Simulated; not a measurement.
# Simulated STM of Pb(110)-(2x1)-O added row, part 2 of 2

Wanted: filled- and empty-state images of Pb(110)-(2x1)-O added row.

Plane-wave DFT, r2SCAN, built-in PAW (the session's first sound run).

So far, work function, upper face (eV): step 2 (relaxing the slab) 3.67.

## Step 3: Band densities for the images (continued)

Band density in the cb plane at fractional x = 0.500, with atoms of Pb and O within 0.2 Å of it.

Ten steps, logarithmic in the rise over the least value, from '0' (0.00 Å⁻³) to '9' (0.48 Å⁻³), each cell a mean:
```
00011223333332223444215899631000000000000000
00011233444443333444313566421000000000000000
00011234443444433443322233210000000000000000
00011234444445443434433221000000000000000000
00011234444545543324443321000000000000000000
00012234434445443223444431000000000000000000
00112234433345432112344431000000000000000000
00112233333444332112344321000000000000000000
00112233333333322112333321000000000000000000
00112233333333322112333221000000000000000000
00112233333333322112343321000000000000000000
00112233433444432112344421000000000000000000
00112234433445432123334431000000000000000000
00012234444545543224444431000000000000000000
00011234444445543324433321000000000000000000
00011234444445444433322222100000000000000000
00011234444444333444322454310000000000000000
00011223344333233444314788531000000000000000
00011223333322223443215999741000000000000000
```
Columns run along c (16.0 Å, from fractional 0.27 to 0.94 of the cell), rows up along b (7.0 Å). Atoms in or near the plane, at fractional coordinates: Pb at (0.43, 0.25), Pb at (0.43, 0.75), Pb at (0.57, 0.24), Pb at (0.57, 0.76), O at (0.64, 0.00).

By hand: a state at energy E under a flat barrier decays with κ = 0.512 √(barrier in eV) Å⁻¹. For the window at +0.2 V the mean barrier is 3.61 − (+0.10) = 3.51 eV, so κ = 0.96 Å⁻¹ for states at the zone centre; the fit gives 1.11 Å⁻¹. It is larger, as for states with momentum along the surface, which decay faster.

Over the biases and setpoints the corrugation runs from 0.46 to 1.6 Å.

## Step 4: Another functional: hamiltonian.xc = "lda"

This step: plane-wave DFT, LDA, built-in PAW; Tersoff-Hamann images, but for the change named below.

The geometry is kept and the functional is LDA; other changes against the main runs: but for the change named below files and cutoff 500 → 420.

input.yaml

```yaml
crystal:
  lattice:
    - [4.95, 0.0, 0.0]
    - [0.0, 7.0003571337, 0.0]
    - [0.0, 0.0, 24.1003571337]
  atoms:
    - { symbol: Pb, position: [0.0, 0.0, 0.352691869] }
    - { symbol: Pb, position: [0.0, 0.5, 0.352691869] }
    - { symbol: Pb, position: [0.5, 0.25, 0.4253086055] }
    - { symbol: Pb, position: [0.5, 0.75, 0.4253086055] }
    - { symbol: Pb, position: [0.0, 0.0, 0.5016303885] }
    - { symbol: Pb, position: [0.0, 0.5, 0.4872583643] }
    - { symbol: Pb, position: [0.5, 0.2445527773, 0.5727193709] }
    - { symbol: Pb, position: [0.5, 0.7554472227, 0.5727193709] }
    - { symbol: Pb, position: [0.0, 0.0, 0.6413355619] }
    - { symbol: O, position: [0.5, 0.0, 0.6363029226] }
kpoints:
  mp_grid: { grid: [12, 10, 1] }
hamiltonian:
  xc: lda
scf:
  occupations: { method: fermi_dirac, width: 0.05 }
  convergence: { dr2_threshold: 1.0e-09 }
  n_extra_bands: 22
efield:
  axis: 3
  dipole_correction: true
  ramp_position: 0.97
  ramp_width: 0.06
output:
  band_densities: [{ e_range: [-0.7, 0] }, { e_range: [0, 0.7] }]
  write_potential: true
  write_density: true
  volumetric_format: npy
```

Command:

```console
$ dft run input.yaml --threads 4 --pin off --max-ram 6144MiB --backend cpu --events-out ev --progress --plain --runs-dir out
```

Wall time 63 s (4 threads of AMD EPYC 9R14 (Zen 4), shared host); peak memory 3.8 GiB; 4.1 min of CPU time.

This step gave:

```yaml
energy_at_zero_smearing: -104972.4556 eV
work_function_upper_face: 3.869 eV
work_function_lower_face: 3.840 eV
dipole_along_the_normal: -0.005617 e·Å
decay_constant_at_minus_0p7_v: 1.151 Å⁻¹
decay_constant_at_plus_0p7_v: 1.045 Å⁻¹
step_between_the_vacuum_levels: 0.02933 eV
```

Tip height over the top atom over a1 and a2. Constant current at the density 4.398e-05 e/Å^3, sample bias -0.7 V.

Ten even steps from '_' (2.13 Å) to '@' (3.45 Å):
```
@@@@@@%%%%**++==--::--==++**%%%%@@@@
@@@@@@%%%%**++==::::::==++**%%%%@@@@
@@@@@@%%##**++--::::::--++**##%%@@@@
@@@@@@%%##**++--::..::--++**##%%@@@@
@@@@%%%%##**++--......--++**##%%%%@@
%%%%%%##**++==--..__..--==++**##%%%%
######****++==::..__..::==++****####
##******++==--::..__..::--==++******
**++++++==--::..______..::--==++++++
++======--::....______....::--======
====----::::..__________..::::----==
--------::....__________....::------
====----::::..__________..::::----==
++======--::....______....::--======
**++++++==--::..______..::--==++++++
##******++==--::..__..::--==++******
######****++==::..__..::==++****####
%%%%%%##**++==--..__..--==++**##%%%%
@@@@%%%%##**++--......--++**##%%%%@@
@@@@@@%%##**++--::..::--++**##%%@@@@
@@@@@@%%##**++--::::::--++**##%%@@@@
@@@@@@%%%%**++==::::::==++**%%%%@@@@
@@@@@@%%%%**++==--::--==++**%%%%@@@@
@@@@@@%%%%**++==--::--==++**%%%%@@@@
```
Columns: a1 from 0 to 0.944; rows upwards: a2 from 0 to 0.958.

Tip height over the top atom over a1 and a2. Constant current at the density 2.265e-04 e/Å^3, sample bias +0.7 V.

Values in Å, 12 rows by 16 columns, each cell a mean:
```
3.51 3.49 3.44 3.35 3.23 3.09 2.92 2.76 2.70 2.78 2.93 3.10 3.25 3.36 3.44 3.49
3.41 3.39 3.34 3.25 3.14 2.99 2.83 2.68 2.62 2.70 2.84 3.00 3.15 3.26 3.34 3.39
3.22 3.20 3.15 3.07 2.96 2.82 2.68 2.55 2.51 2.57 2.69 2.83 2.97 3.08 3.16 3.21
2.95 2.93 2.88 2.81 2.71 2.60 2.49 2.41 2.38 2.41 2.50 2.61 2.72 2.82 2.89 2.94
2.62 2.60 2.56 2.50 2.44 2.37 2.31 2.27 2.26 2.28 2.32 2.38 2.44 2.51 2.57 2.60
2.36 2.36 2.33 2.30 2.27 2.24 2.22 2.20 2.20 2.21 2.22 2.24 2.27 2.30 2.34 2.36
2.46 2.45 2.42 2.38 2.33 2.28 2.25 2.23 2.22 2.23 2.25 2.29 2.33 2.38 2.42 2.45
2.79 2.77 2.73 2.66 2.57 2.48 2.39 2.33 2.31 2.34 2.40 2.49 2.58 2.66 2.73 2.77
3.10 3.08 3.03 2.95 2.84 2.71 2.58 2.48 2.44 2.49 2.60 2.73 2.85 2.96 3.04 3.08
3.33 3.31 3.26 3.17 3.06 2.91 2.76 2.62 2.57 2.64 2.77 2.93 3.07 3.18 3.26 3.31
3.47 3.45 3.40 3.31 3.19 3.05 2.88 2.73 2.67 2.75 2.90 3.06 3.21 3.32 3.40 3.45
3.53 3.51 3.46 3.37 3.25 3.10 2.94 2.78 2.72 2.80 2.95 3.12 3.27 3.38 3.46 3.51
```
Columns: a1 from 0 to 0.944; rows upwards: a2 from 0 to 0.958.

The work function comes to 3.87 eV, +0.26 eV from the first level.

## Step 5: Another functional: hamiltonian.xc = "pbe"

This step: plane-wave DFT, PBE, built-in PAW; Tersoff-Hamann images, but for the change named below.

The geometry is kept and the functional is PBE; other changes against the main runs: but for the change named below files and cutoff 500 → 420.

input.yaml: that of step 4 with these lines changed.

```diff
@@ -19,3 +19,3 @@
 hamiltonian:
-  xc: lda
+  xc: pbe
 scf:
```

Elapsed: 62 s, on 4 threads; peak memory 3.8 GiB.

Numbers from this step:

| Quantity | Value |
| --- | --- |
| energy at zero smearing | -107722.1919 eV |
| work function, upper face | 3.542 eV |
| dipole along the normal | -0.001267 e·Å |
| decay constant at -0.7 V | 1.112 Å⁻¹ |
| decay constant at +0.7 V | 0.9853 Å⁻¹ |

Tip height over the top atom over a1 and a2. Constant current at the density 4.769e-05 e/Å^3, sample bias -0.7 V.

Ten even steps from '_' (2.06 Å) to '@' (3.46 Å):
```
@@@@@@%%%%##++==------==++##%%%%@@@@
@@@@@@%%%%##++==--::--==++##%%%%@@@@
@@@@@@%%%%**++==::::::==++**%%%%@@@@
@@@@@@%%##**++--::..::--++**##%%@@@@
@@@@%%%%##**++--::..::--++**##%%%%@@
%%%%%%##****==--..__..--==****##%%%%
%%######**++==::..__..::==++**######
####****++==--::..__..::--==++****##
****++++==--::..______..::--==++++**
++++====--::::..______..::::--====++
======--::::..__________..::::--====
==------::::..__________..::::------
======--::::..__________..::::--====
++++====--::::..______..::::--====++
****++++==--::..______..::--==++++**
####****++==--::..__..::--==++****##
%%######**++==::..__..::==++**######
%%%%%%##****==--..__..--==****##%%%%
@@@@%%%%##**++--::..::--++**##%%%%@@
@@@@@@%%##**++--::..::--++**##%%@@@@
@@@@@@%%%%**++==::::::==++**%%%%@@@@
@@@@@@%%%%##++==--::--==++##%%%%@@@@
@@@@@@%%%%##++==------==++##%%%%@@@@
@@@@@@%%%%##++==------==++##%%%%@@@@
```
Columns: a1 from 0 to 0.944; rows upwards: a2 from 0 to 0.958.

Tip height over the top atom over a1 and a2. Constant current at the density 2.726e-04 e/Å^3, sample bias +0.7 V.

Ten even steps from '0' (2.18 Å) to '9' (3.55 Å):
```
999987654345678999
999887643334678899
998876543334567889
888776543234567788
887765432223456778
776654432223445667
665544321112344556
554433211111233445
333322110001122333
222211000000011222
111100000000000111
110000000000000001
111100000000000111
222211000000011222
333322110001122333
554433211111233445
665544321112344556
776654432223445667
887765432223456778
888776543234567788
998876543334567889
999887643334678899
999987654345678999
999987654345678999
```
Columns: a1 from 0 to 0.944; rows upwards: a2 from 0 to 0.958.

The work function comes to 3.54 eV, -0.06 eV from the first level.

## Step 6: The same run with other settings

This step: plane-wave DFT, r2SCAN, built-in PAW; Tersoff-Hamann images.

A run with a changed input: it repeats the earlier run that gave the images with kpoints.mp_grid.grid from [12, 10, 1] to [3, 2, 1]; its output block differs too.

input.yaml: that of step 5 with these lines changed.

```diff
@@ -17,5 +17,5 @@
 kpoints:
-  mp_grid: { grid: [12, 10, 1] }
+  mp_grid: { grid: [3, 2, 1] }
 hamiltonian:
-  xc: pbe
+  xc: r2scan
 scf:
```

The job ended after 20 s (4 threads; peak memory 2.9 GiB; 66 s of CPU time).

| quantity | this run | earlier run | difference |
| --- | --- | --- | --- |
| work function, upper face (eV) | 3.663 | 3.606 | 0.057 |
| dipole along the normal (e·Å) | 0.002686 | -0.005535 | 0.0082 |
| decay constant at -0.7 V (Å⁻¹) | 1.172 | 1.126 | 0.046 |
| corrugation at -0.7 V, setpoint from 3 Å (Å) | 1.703 | 1.189 | 0.51 |
| decay constant at +0.7 V (Å⁻¹) | 1.085 | 1.030 | 0.055 |
| corrugation at +0.7 V, setpoint from 3 Å (Å) | 1.038 | 1.237 | -0.20 |

What moves beyond 0.01 in its unit (for the dipole 0.5 % and 5e-5 e·Å, for corrugations under 0.1 Å a tenth of their size): dipole along the normal (+0.00822 e·Å), corrugation at -0.7 V, setpoint from 3 Å (+0.514 Å), corrugation at +0.7 V, setpoint from 3 Å (-0.199 Å), work function, upper face (+0.0566 eV) and decay constant at +0.7 V (+0.0555 Å⁻¹), among others.

The change shows in the results, which are not taken further.

## Step 7: A changed input: magnetization = {"spin_polarized": true}

This step: plane-wave DFT, r2SCAN, built-in PAW; Tersoff-Hamann images, but for the change named below.

Another changed input: it repeats the earlier run that gave the images with magnetization to spin_polarized: true; its output block differs too.

input.yaml, the sections that differ from step 6:

```yaml
crystal:
  lattice:
    - [4.95, 0.0, 0.0]
    - [0.0, 7.0003571337, 0.0]
    - [0.0, 0.0, 24.1003571337]
  atoms:
    - { symbol: Pb, position: [0.0, 0.0, 0.352691869], spin: 0.5 }
    - { symbol: Pb, position: [0.0, 0.5, 0.352691869], spin: 0.5 }
    - { symbol: Pb, position: [0.5, 0.25, 0.4253086055], spin: 2.0 }
    - { symbol: Pb, position: [0.5, 0.75, 0.4253086055], spin: 2.0 }
    - { symbol: Pb, position: [0.0, 0.0, 0.5016303885], spin: 0.5 }
    - { symbol: Pb, position: [0.0, 0.5, 0.4872583643], spin: 1.0 }
    - { symbol: Pb, position: [0.5, 0.2445527773, 0.5727193709], spin: 1.0 }
    - { symbol: Pb, position: [0.5, 0.7554472227, 0.5727193709], spin: 4.0 }
    - { symbol: Pb, position: [0.0, 0.0, 0.6413355619], spin: 4.0 }
    - { symbol: O, position: [0.5, 0.0, 0.6363029226], spin: -4.0 }
kpoints:
  mp_grid: { grid: [12, 10, 1] }
magnetization:
  spin_polarized: true
# hamiltonian, scf, efield, output: as in step 6
```

Elapsed: 8.4 min, on 4 threads; peak memory 5.5 GiB; 33 min of CPU time.

Numbers from this step:

```
energy at zero smearing                                 : -107853.1753 eV
work function, upper face                               : 3.606 eV
work function, lower face                               : 3.577 eV
dipole along the normal                                 : -0.005578 e·Å
decay constant at -0.7 V                                : 1.126 Å⁻¹
corrugation at -0.7 V, setpoint from 3 Å, polarised tip : 1.189 Å
decay constant at +0.7 V                                : 1.030 Å⁻¹
corrugation at +0.7 V, setpoint from 3 Å, polarised tip : 1.237 Å
step between the vacuum levels                          : 0.02913 eV
```

Tip height over the top atom over a1 and a2. Constant current at the density 3.679e-05 e/Å^3, sample bias -0.7 V.

Ten even steps from '_' (2.22 Å) to '@' (3.41 Å):
```
@@@@@@@@%%##++==::......::==++##%%@@@@@@
@@@@@@@@%%##++==::..__..::==++##%%@@@@@@
@@@@@@@@%%##**==::..__..::==**##%%@@@@@@
@@@@@@%%%%##**==::..__..::==**##%%%%@@@@
@@@@@@%%%%##++==::..__..::==++##%%%%@@@@
@@@@%%%%##**++==::..__..::==++**##%%%%@@
%%%%%%####**++==::..__..::==++**####%%%%
%%%%####**++==--::..__..::--==++**####%%
######****++==--::..__..::--==++****####
******++++==--::..______..::--==++++****
++++++====--::::..______..::::--====++++
========----::..__________..::----======
======----::....__________....::----====
======----::....__________....::----====
========----::..__________..::----======
++++++====--::::..______..::::--====++++
******++++==--::..______..::--==++++****
######****++==--::..__..::--==++****####
%%%%####**++==--::..__..::--==++**####%%
%%%%%%####**++==::..__..::==++**####%%%%
@@@@%%%%##**++==::..__..::==++**##%%%%@@
@@@@@@%%%%##++==::..__..::==++##%%%%@@@@
@@@@@@%%%%##**==::..__..::==**##%%%%@@@@
@@@@@@@@%%##**==::..__..::==**##%%@@@@@@
@@@@@@@@%%##++==::..__..::==++##%%@@@@@@
@@@@@@@@%%##++==::......::==++##%%@@@@@@
@@@@@@@@%%##++==::......::==++##%%@@@@@@
```
Columns: a1 from 0 to 0.95; rows upwards: a2 from 0 to 0.963.

Tip height over the top atom over a1 and a2. Constant current at the density 1.964e-04 e/Å^3, sample bias +0.7 V.

Ten even steps from '0' (2.28 Å) to '9' (3.52 Å):
```
99998765433345678999
99988765432345678899
99988765432345678899
98887654322234567888
88877654322234567788
77776543221223456777
66665443211123445666
65554432111112344555
54443321110111233444
33332211000001122333
22221110000000111222
11111000000000001111
11100000000000000011
11100000000000000011
11111000000000001111
22221110000000111222
33332211000001122333
54443321110111233444
65554432111112344555
66665443211123445666
77776543221223456777
88877654322234567788
98887654322234567888
99988765432345678899
99988765432345678899
99998765433345678999
99998765433345678999
```
Columns: a1 from 0 to 0.95; rows upwards: a2 from 0 to 0.963.

| quantity | this run | earlier run | difference |
| --- | --- | --- | --- |
| work function, upper face (eV) | 3.606 | 3.606 | 9.1e-5 |
| work function, lower face (eV) | 3.577 | 3.577 | -1.3e-4 |
| dipole along the normal (e·Å) | -0.005578 | -0.005535 | -4.3e-5 |
| decay constant at -0.7 V (Å⁻¹) | 1.126 | 1.126 | 1.1e-6 |
| corrugation at -0.7 V, setpoint from 3 Å (Å) | 1.189 | 1.189 | -3.0e-7 |
| decay constant at +0.7 V (Å⁻¹) | 1.030 | 1.030 | 9.2e-6 |
| corrugation at +0.7 V, setpoint from 3 Å (Å) | 1.237 | 1.237 | 3.6e-6 |

Nothing in the table moves by 0.01 in its unit (for the dipole 0.5 % and 5e-5 e·Å). The run took 25 SCF cycles against 15.

## Step 8: Summary of results

```json
{
  "work function": "3.61 eV",
  "filled states, sample bias -0.2 V, setpoint the mean density at 3 Å": "corrugation 1.2 Å, highest 1.0 Å off the nearest upper atom (Pb)",
  "filled states, sample bias -0.2 V, setpoint the mean density at 5 Å": "corrugation 0.46 Å, highest 1.6 Å off the nearest upper atom (Pb)",
  "filled states, sample bias -0.7 V, setpoint the mean density at 3 Å": "corrugation 1.2 Å, highest over Pb",
  "filled states, sample bias -0.7 V, setpoint the mean density at 5 Å": "corrugation 0.48 Å, highest over Pb",
  "filled states, sample bias -1.5 V, setpoint the mean density at 3 Å": "corrugation 1.5 Å, highest over Pb",
  "filled states, sample bias -1.5 V, setpoint the mean density at 5 Å": "corrugation 0.85 Å, highest over Pb",
  "empty states, sample bias +0.2 V, setpoint the mean density at 3 Å": "corrugation 1.4 Å, highest over Pb",
  "empty states, sample bias +0.2 V, setpoint the mean density at 5 Å": "corrugation 0.85 Å, highest over Pb",
  "empty states, sample bias +0.7 V, setpoint the mean density at 3 Å": "corrugation 1.2 Å, highest over Pb",
  "empty states, sample bias +0.7 V, setpoint the mean density at 5 Å": "corrugation 0.68 Å, highest over Pb",
  "empty states, sample bias +1.5 V, setpoint the mean density at 3 Å": "corrugation 1.6 Å, highest over Pb",
  "empty states, sample bias +1.5 V, setpoint the mean density at 5 Å": "corrugation 1.0 Å, highest over Pb"
}
```

What this shows: The bright spots lie over a point to the side of Pb or, by bias and height, over a site between the upper atoms or, by bias and height, over Pb in the filled states and over Pb in the empty states, with corrugations from 0.46 to 1.6 Å. Between 3 and 5 Å the density falls as exp(−2κz) with κ from 0.94 to 1.19 Å⁻¹, so the current drops by a factor of 6.5 to 11 per ångström. The Tersoff-Hamann model takes an s-wave tip and leaves out forces between tip and sample. The in-plane cell was held at the value typed in, not relaxed. Spin-orbit coupling is left out, which matters for the bands of elements this heavy.

[Logs are printed without paths, hosts, clocks, repeated set-up lines and the standing remarks that a program may print on its own settings, such as how far it seeks lower states.]

[Hosts, paths, dates, database ids (printed as entryN), source tags and the programs' standing remarks are cut or masked in the printed files.]
